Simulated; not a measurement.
# Ca on Au(100): change of the work function, part 4 of 6

Wanted: Δφ(θ) for Ca/Au(100), starting from the bridge site.

Plane-wave DFT, PBE, built-in PAW.

So far, work function, upper face (eV): step 2 (the clean slab) 5.09; step 3 (37 atoms, coverage 0.111 ML, cell 3x3) 2.85; step 4 (17 atoms, coverage 0.25 ML, cell 2x2) 2.12; step 5 (18 atoms, coverage 0.5 ML, cell 2x2) 3.12.

### Step 7. The slab at 0.25 ML, atoms frozen

This step: plane-wave DFT, PBE, built-in PAW.

System of this step: Ca/Au(100). The cell holds 17 atoms: 16 Au and 1 Ca. Its edges and angles: a = 5.770 Å, b = 5.770 Å, c = 27.254 Å, α = 90.0°, β = 90.0°, γ = 90.0°. Vacuum lies along c.

To see where the charge goes, the covered slab, the bare substrate and the adsorbate layer are each run at the same frozen positions and on the same grid.

input.yaml

```yaml
crystal:
  lattice:
    - [5.7699913344, 0.0, 0.0]
    - [0.0, 5.7699913344, 0.0]
    - [0.0, 0.0, 27.2539945966]
  atoms:
    - { symbol: Au, position: [0.25, 0.25, 0.3302268212] }
    - { symbol: Au, position: [0.0, 0.0, 0.405078234] }
    - { symbol: Au, position: [0.25, 0.2547998222, 0.4842891386] }
    - { symbol: Au, position: [-0.0111843287, 0.0, 0.558780404] }
    - { symbol: Au, position: [0.25, 0.75, 0.3302268212] }
    - { symbol: Au, position: [0.0, 0.5, 0.405078234] }
    - { symbol: Au, position: [0.25, 0.7452001778, 0.4842891386] }
    - { symbol: Au, position: [0.0024408359, 0.5, 0.5722951706] }
    - { symbol: Au, position: [0.75, 0.25, 0.3302268212] }
    - { symbol: Au, position: [0.5, 0.0, 0.405078234] }
    - { symbol: Au, position: [0.75, 0.2572952669, 0.4830137704] }
    - { symbol: Au, position: [0.5111843287, 0.0, 0.558780404] }
    - { symbol: Au, position: [0.75, 0.75, 0.3302268212] }
    - { symbol: Au, position: [0.5, 0.5, 0.405078234] }
    - { symbol: Au, position: [0.75, 0.7427047331, 0.4830137704] }
    - { symbol: Au, position: [0.4975591641, 0.5, 0.5722951706] }
    - { symbol: Ca, position: [0.25, 0.0, 0.6416009166] }
kpoints:
  mp_grid: { grid: [5, 5, 1] }
hamiltonian:
  xc: pbe
scf:
  occupations: { method: fermi_dirac, width: 0.1 }
  convergence: { dr2_threshold: 1.0e-08 }
efield:
  axis: 3
  dipole_correction: true
  ramp_position: 0.97
  ramp_width: 0.06
output:
  write_potential: true
  write_density: true
  volumetric_format: npy
```

Command:

```sh
dft run input.yaml --threads 4 --pin off --max-ram 12288MiB --backend cpu --events-out ev --progress --plain --runs-dir out
```

Numbers of over 12 decimals in the logs are rounded to 6 here.

Output:

```text
[...]
Crystal: 17 atoms, lattice volume = 907.362 Å³
Basis set: ecut = 420 eV, 17815 PW (Γ)
Bands: 189, of which v1, the nominal top of the filled ones, is band 157 counted from 1 (156 counted from 0)
Symmetry: 4 space group operations
[...]
k-points: 9 of 25
[...]
SCF iter   1: F=—  HF=-212203.528779 eV  |F-HF|=—  |Δ(HF+E_count)|=         —  Δρ=2.92e-3  dr2=1.42e0  ethr=1.77e-3  p=0.504 e·Å  D=1.00e-1 V/Å  ΔV_dip=-2.74 eV  dr2_dipole=1.41e-1  V_vac-E_F(+/−)=1.86/4.60 eV  ⟨swp⟩=8.3  Hψ=7355  notcnv=0  defer=70
[...]
SCF iter  11: F=-212203.477109 eV  HF=-212203.477109 eV  |F-HF|=5.53e-10  |Δ(HF+E_count)|=   5.03e-9  Δρ=4.06e-7  dr2=5.05e-9  ethr=3.18e-12  p=0.539 e·Å  D=1.08e-1 V/Å  ΔV_dip=-2.93 eV  dr2_dipole=1.03e-9  V_vac-E_F(+/−)=2.12/5.05 eV  ⟨swp⟩=15.9  Hψ=7908  notcnv=0
SCF 1 converged in 11 iterations: F = -212203.477109 eV  dr2 = 5.05e-9
[...]
SCF converged after 11 iterations
Free energy (F): -212203.477109 eV
[...]
Internal energy: -212203.238529 eV  (E = F + TS)
E sigma→0 (E₀):  -212203.357819 eV
Entropy (-TS):   -0.238579 eV (-14.034 meV/atom)
Fermi energy:    4.087108 eV
Dipole field:    D = 0.107530 V/Å  (p = 0.539197 e·Å, saw-weighted, corrected)
Work function:   Φ+ = 2.1176 eV   Φ− = 5.0482 eV
[...]
--- Band table (eV; the first three rows and the last of 9) ---
  k-point 0: bands = [... 153 lower, 3.8268, 3.8512, 3.8692, 4.0278, 4.0278, 4.2494, 4.2495, 4.2699, ... 28 higher]
  k-point 1: bands = [... 153 lower, 3.1044, 3.7807, 4.1163, 4.1804, 4.3231, 4.5462, 4.6481, 5.3097, ... 28 higher]
  k-point 2: bands = [... 153 lower, 2.7914, 3.9656, 4.5186, 4.5397, 4.8393, 4.9398, 5.0091, 5.1141, ... 28 higher]
  k-point 8: bands = [... 153 lower, 2.3795, 2.4007, 3.0176, 3.0789, 3.7183, 3.8284, 4.5472, 4.7918, ... 28 higher]
```

It took 84 s on 4 threads of Intel Xeon Platinum 8259CL at 2.50GHz (Skylake/Cascade Lake), shared host; peak memory 3.9 GiB; 5.4 min of CPU time.

The column dr2 measures how far the density is from self-consistency, as an energy; F and HF (Harris–Foulkes) agree once it is small.

Numbers from this step:

```yaml
energy_at_zero_smearing: -212203.3578 eV
work_function_upper_face: 2.118 eV
work_function_lower_face: 5.048 eV
dipole_along_the_normal: 0.5392 e·Å
step_between_the_vacuum_levels: -2.931 eV
```

The work function of the upper face is 2.12 eV.

### Step 8. The substrate of the 0.25 ML cell alone

System of this step: Ca/Au(100), substrate alone, atoms held. The cell holds 16 atoms: 16 Au. Cell: a = 5.770 Å, b = 5.770 Å, c = 27.254 Å, α = 90.0°, β = 90.0°, γ = 90.0°. Vacuum lies along c.

The second part, atoms unmoved.

input.yaml: that of step 7 with these lines changed.

```diff
@@ -22,3 +22,2 @@
     - { symbol: Au, position: [0.4975591641, 0.5, 0.5722951706] }
-    - { symbol: Ca, position: [0.25, 0.0, 0.6416009166] }
 kpoints:
```

Output:

```text
[...]
Crystal: 16 atoms, lattice volume = 907.362 Å³
Basis set: ecut = 420 eV, 17815 PW (Γ)
Bands: 183, of which v1, the nominal top of the filled ones, is band 152 counted from 1 (151 counted from 0)
Symmetry: 4 space group operations
[...]
k-points: 9 of 25
[...]
SCF iter   1: F=—  HF=-210385.499757 eV  |F-HF|=—  |Δ(HF+E_count)|=         —  Δρ=2.88e-3  dr2=1.02e0  ethr=1.77e-3  p=-0.015 e·Å  D=-3.05e-3 V/Å  ΔV_dip=0.08 eV  dr2_dipole=1.35e-2  V_vac-E_F(+/−)=4.77/4.69 eV  ⟨swp⟩=7.3  Hψ=6696  notcnv=0  defer=82
[...]
SCF iter   9: F=-210385.449116 eV  HF=-210385.449116 eV  |F-HF|=4.80e-9  |Δ(HF+E_count)|=   2.69e-8  Δρ=5.44e-7  dr2=2.92e-9  ethr=3.29e-12  p=-0.023 e·Å  D=-4.67e-3 V/Å  ΔV_dip=0.13 eV  dr2_dipole=4.17e-11  V_vac-E_F(+/−)=5.18/5.05 eV  ⟨swp⟩=20.2  Hψ=7494  notcnv=0
SCF 1 converged in 9 iterations: F = -210385.449116 eV  dr2 = 2.92e-9
[...]
SCF converged after 9 iterations
Free energy (F): -210385.449116 eV
[...]
Internal energy: -210385.262677 eV  (E = F + TS)
E sigma→0 (E₀):  -210385.355896 eV
Entropy (-TS):   -0.186439 eV (-11.652 meV/atom)
Fermi energy:    2.577190 eV
Dipole field:    D = -0.004667 V/Å  (p = -0.023401 e·Å, saw-weighted, corrected)
Work function:   Φ+ = 5.1782 eV   Φ− = 5.0510 eV
[...]
--- Band table (eV; the first three rows and the last of 9) ---
  k-point 0: bands = [... 148 lower, 2.4247, 2.4546, 2.4712, 2.5121, 2.7184, 2.7201, 2.9258, 2.9652, ... 27 higher]
  k-point 1: bands = [... 148 lower, 1.2867, 2.3698, 2.6939, 2.7271, 2.7314, 3.1825, 3.3024, 4.2452, ... 27 higher]
  k-point 2: bands = [... 148 lower, 0.9541, 1.6537, 3.1492, 3.1531, 3.1858, 3.6892, 3.7116, 4.1489, ... 27 higher]
  k-point 8: bands = [... 148 lower, 0.7003, 1.0773, 1.0934, 1.7665, 1.8427, 2.5822, 2.6163, 3.4150, ... 27 higher]
```

Run time: 72 s. Hardware: 4 threads; peak memory 3.7 GiB.

Numbers from this step:

| Property | Result |
| --- | --- |
| energy at zero smearing | -210385.3559 eV |
| work function, upper face | 5.178 eV |
| work function, lower face | 5.051 eV |
| dipole along the normal | -0.02340 e·Å |
| step between the vacuum levels | 0.1272 eV |

The work function of the upper face is 5.18 eV.

### Step 9. The adsorbate layer of the 0.25 ML cell alone

System of this step: Ca/Au(100), adsorbate layer alone, atoms held. The cell holds 1 atom: 1 Ca. Its edges and angles: a = 5.770 Å, b = 5.770 Å, c = 27.254 Å, α = 90.0°, β = 90.0°, γ = 90.0°. Vacuum lies along c.

The third part; a free layer of atoms may carry a moment, so spin is on.

input.yaml, the sections that differ from step 8:

```yaml
crystal:
  lattice:
    - [5.7699913344, 0.0, 0.0]
    - [0.0, 5.7699913344, 0.0]
    - [0.0, 0.0, 27.2539945966]
  atoms:
    - { symbol: Ca, position: [0.25, 0.0, 0.6416009166], spin: 1.0 }
magnetization:
  spin_polarized: true
# kpoints, hamiltonian, scf, efield, output: as in step 8
```

Output:

```text
[...]
Crystal: 1 atoms, lattice volume = 907.362 Å³
Basis set: ecut = 420 eV, 17815 PW (Γ)
Bands: 10, of which v1, the nominal top of the filled ones, is band 5 counted from 1 (4 counted from 0)
Symmetry: 8 space group operations
k-points: 6 of 25
[...]
Starting moments: Σ|m| = 1 μB on 1 of 1 site
[...]
SCF iter   1: F=—  HF=-1814.888793 eV  |F-HF|=—  |Δ(HF+E_count)|=         —  Δρ=7.73e-3 (↑7.73e-3 ↓7.58e-3)  dr2=9.34e-3  dr2_m=4.87e-1  M=0.018 μB ∫|m|=0.041 μB  β_m=0.30  ethr=8.86e-5  p=0.000 e·Å  D=2.59e-9 V/Å  ΔV_dip=-0.00 eV  dr2_dipole=6.59e-12  V_vac-E_F(+/−)=2.92/2.92 eV  ⟨swp⟩=3.1  Hψ=1813  notcnv=0
[...]
spin=Collinear: Resta preconditioning applied to the charge; magnetization (m = ρ↑ − ρ↓) channel mixes plain (no charge-response kernel on spin).
SCF iter   2: F=—  HF=-1814.990769 eV  |F-HF|=—  |Δ(HF+E_count)|=   1.02e-1  Δρ=5.49e-3 (↑5.49e-3 ↓5.39e-3)  dr2=5.51e-3  dr2_m=2.46e-1  M=0.011 μB ∫|m|=0.030 μB  β_m=0.30  ethr=8.86e-5  p=-0.000 e·Å  D=-3.06e-7 V/Å  ΔV_dip=0.00 eV  dr2_dipole=2.85e-14  V_vac-E_F(+/−)=2.91/2.91 eV  ⟨swp⟩=2.2  Hψ=190  notcnv=0  κ⁻¹=1.0e0(r=1)
[...]
SCF iter   7: F=—  HF=-1815.090513 eV  |F-HF|=—  |Δ(HF+E_count)|=   3.17e-3  Δρ=9.85e-4 (↑9.83e-4 ↓9.85e-4)  dr2=1.41e-7  dr2_m=8.05e-3  M=0.002 μB ∫|m|=0.007 μB  β_m=0.30  ethr=7.54e-9  p=-0.000 e·Å  D=-6.73e-7 V/Å  ΔV_dip=0.00 eV  dr2_dipole=1.97e-14  V_vac-E_F(+/−)=2.91/2.91 eV  ⟨swp⟩=4.0  Hψ=381  notcnv=0
[...]
spin-set hold released at iteration 7 (site moments contracting): the magnetisation degrees of freedom join the quasi-Newton model from the next iteration; the mixer history was flushed
SCF iter   8: F=—  HF=-1815.092123 eV  |F-HF|=—  |Δ(HF+E_count)|=   1.61e-3  Δρ=6.96e-4 (↑6.95e-4 ↓6.96e-4)  dr2=6.81e-8  dr2_m=4.02e-3  M=0.001 μB ∫|m|=0.006 μB  β_m=0.31  ethr=1.41e-9  p=-0.000 e·Å  D=-6.52e-7 V/Å  ΔV_dip=0.00 eV  dr2_dipole=2.48e-14  V_vac-E_F(+/−)=2.91/2.91 eV  ⟨swp⟩=4.3  Hψ=387  notcnv=0  κ⁻¹=1.0e0(r=1)
density mixer auto → broyden: gapped, with many states about μ (density of states about μ 1.16 of a free-electron gas's, 30 screened modes)
SCF iter   9: F=—  HF=-1815.093712 eV  |F-HF|=—  |Δ(HF+E_count)|=   1.59e-3  Δρ=1.00e-5 (↑1.00e-5 ↓9.91e-6)  dr2=1.31e-8  dr2_m=8.23e-7  M=-0.000 μB ∫|m|=0.002 μB  β_m=0.30  ethr=6.81e-10  p=-0.000 e·Å  D=-5.75e-7 V/Å  ΔV_dip=0.00 eV  dr2_dipole=2.97e-14  V_vac-E_F(+/−)=2.91/2.91 eV  ⟨swp⟩=5.2  Hψ=432  notcnv=0  κ⁻¹=4.5e-6(r=2)
[...]
SCF iter  14: F=-1815.093714 eV  HF=-1815.093714 eV  |F-HF|=2.83e-10  |Δ(HF+E_count)|=  5.96e-10  Δρ=3.40e-8 (↑2.94e-8 ↓3.40e-8)  dr2=2.50e-12  dr2_m=8.19e-12  M=0.000 μB ∫|m|=0.000 μB  ethr=1.00e-12  p=-0.000 e·Å  D=-5.23e-7 V/Å  ΔV_dip=0.00 eV  dr2_dipole=1.53e-15  V_vac-E_F(+/−)=2.91/2.91 eV  ⟨swp⟩=2.1  Hψ=229  notcnv=0
SCF 1 converged in 14 iterations: F = -1815.093714 eV  dr2 = 2.50e-12
[...]
WARN: the starting moments were not kept: the SCF closed with an absolute magnetisation of 6.8e-6 μB, where they sum to 1 μB in size (1 site). That is at most 0.1 of that sum. Measured as dr2_m measures the in/out step, that magnetisation stands 2.2e-12 eV from none, at or under the dr2_threshold of 1.0e-8 eV: it is no larger than a step whose dr2_m would equal this threshold. The system may hold no moment; this SCF  [...]
[...]
this state was not tested for a lower state beside it, because the mixer in use, unlike msr1, does not test its closes by its own steps (another_mixer; see scf.mixing.algorithm and scf.lower_state_search)
SCF converged after 14 iterations
Magnetization: 0.0000 μB (5.0000 up, 5.0000 down)
Absolute magnetization: 0.0000 μB (∫|ρ↑−ρ↓|, with the PAW one-centre terms)
[...]
Per-site moments (μB) at R_I (Å): [(-1.4890864352179806e-6, 2.38012142544)]
Free energy (F): -1815.093714 eV
[...]
Internal energy: -1815.086555 eV  (E = F + TS)
E sigma→0 (E₀):  -1815.090135 eV
Entropy (-TS):   -0.007160 eV (-7.160 meV/atom)
Fermi energy:    -2.440963 eV
Dipole field:    D = -0.000000 V/Å  (p = -0.000003 e·Å, saw-weighted, corrected)
Work function:   Φ+ = 2.9054 eV   Φ− = 2.9054 eV
[...]
--- Band table (eV; the first three rows and the last of 12) ---
[...]
```

Wall time 11 s (4 threads); peak memory 0.97 GiB; 39 s of CPU time.

Numbers from this step:

- energy at zero smearing: -1815.0901 eV
- dipole along the normal: -2.50e-6 e·Å

At this spacing and smearing the free layer keeps no moment.

### Step 10. Where the charge went at 0.25 ML

This step: plane-wave DFT, PBE, built-in PAW; density difference on adsorption.

The densities of the parts are taken from that of the whole and averaged over planes; the first moment of what is left gives the step in the potential.

This step gave:

```
largest charge moved                 : 0.008767 e/Å²
potential step from the moved charge : -3.057 eV
```

Planar mean, whole system less its parts. Table of electron density difference by z:

```tsv
z (Å)	electron density difference (e/Å³)
4	-3.8e-7
5	-2.9e-6
6	-1.9e-5
7	-7.5e-5
8	1.0e-4
9	-3.5e-5
10	-2.1e-4
11	5.8e-5
12	3.2e-4
13	4.2e-4
14	0.00128
15	-0.00339
16	0.00718
17	0.00420
18	-0.00177
19	-0.00510
20	-9.4e-4
21	-1.7e-5
22	3.1e-5
23	1.1e-5
24	2.9e-6
25	6.1e-7
```

Planar mean, whole system less its parts. The electrons moved below z by z:

```tsv
z (Å)	electrons moved below z (e/Å²)
4	-1.8e-7
5	-1.6e-6
6	-1.2e-5
7	-5.9e-5
8	-8.7e-5
9	4.9e-7
10	1.2e-5
11	-3.9e-5
12	1.1e-4
13	5.9e-5
14	0.00140
15	-0.00184
16	-0.00178
17	0.00846
18	0.00768
19	0.00265
20	2.0e-4
21	-5.4e-5
22	-2.6e-5
23	-7.3e-6
24	-1.6e-6
25	-2.5e-7
```

(Part 4 of 6 ends here.)

[Logs are printed without paths, hosts, clocks, repeated set-up lines and the standing remarks that a program may print on its own settings, such as how far it seeks lower states.]

[Hosts, paths, dates, database ids (printed as entryN), source tags and the programs' standing remarks are cut or masked in the printed files.]

[Maps of the electrostatic potential energy from the program leave out the sawtooth potential of an applied field or a dipole correction, so their vacuum need not be flat; planar profiles and work functions include it.]
